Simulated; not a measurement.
Records of electronic-structure calculations.

### ZrN(001) slab, 2 layers: from the cell to its phonons

The cell holds 4 atoms: 2 N and 2 Zr. Its edges and angles: a = 3.137 Å, b = 3.137 Å, c = 28.380 Å, α = 90.0°, β = 90.0°, γ = 90.0°. Vacuum lies along c.

| Quantity | Value |
| --- | --- |
| method | DFT PBEsol, scalar-relativistic, plane waves, PAW |
| program | unnamed code |
| settings of one run | cutoff 420 eV, 12×12×1 k-mesh, 4×4×1 q-mesh, Methfessel-Paxton occupations, smearing width 0.15 eV |
| cost | 5 runs, 7.6 min in all on 8 threads of Arm Neoverse V1, shared host (the runs of this entry) |
| notes | Values taken over the cell’s volume include its vacuum. The program’s warnings: eigensolver not converged, symmetry narrowed by fft grid and vibrations at or below zero. With no gap, or one that is small against the smearing, the frequencies hang on the k mesh and the smearing, most of all near Kohn anomalies. In a sheet or slab the interpolated bending branch near Γ is rough, since the rotational sum rule isn’t imposed. A phonon run warned that its eigensolver left some bands unconverged in a pass. The starting cell was built on a prototype and not taken from a measurement. These are harmonic frequencies at zero temperature: anharmonic shifts, linewidths and thermal expansion are left out. |
| space group after relaxation (within 0.01 Å) | P4/nmm |
| area per atom | 2.46 Å² |
| electronic character | no gap on this mesh |
| highest optical mode at the zone centre (no LO-TO term) | 530 cm⁻¹ |
| lowest optical zone-centre mode | 155 cm⁻¹ |
| lowest mode on the q mesh (acoustic modes at Γ apart) | 74.2 cm⁻¹ |
| highest frequency on the path or at a solved wavevector | 576 cm⁻¹ |
| imaginary modes on the 4×4×1 q mesh | none |

No mode is imaginary at the 6 irreducible wavevectors solved, but between them the interpolated path dips to 31.3i cm⁻¹, so stability is not settled. The optical modes at Γ span 155 to 530 cm⁻¹.

[Hosts, paths, dates, database ids (printed as entryN), source tags and the programs' standing remarks are cut or masked in the printed files.]
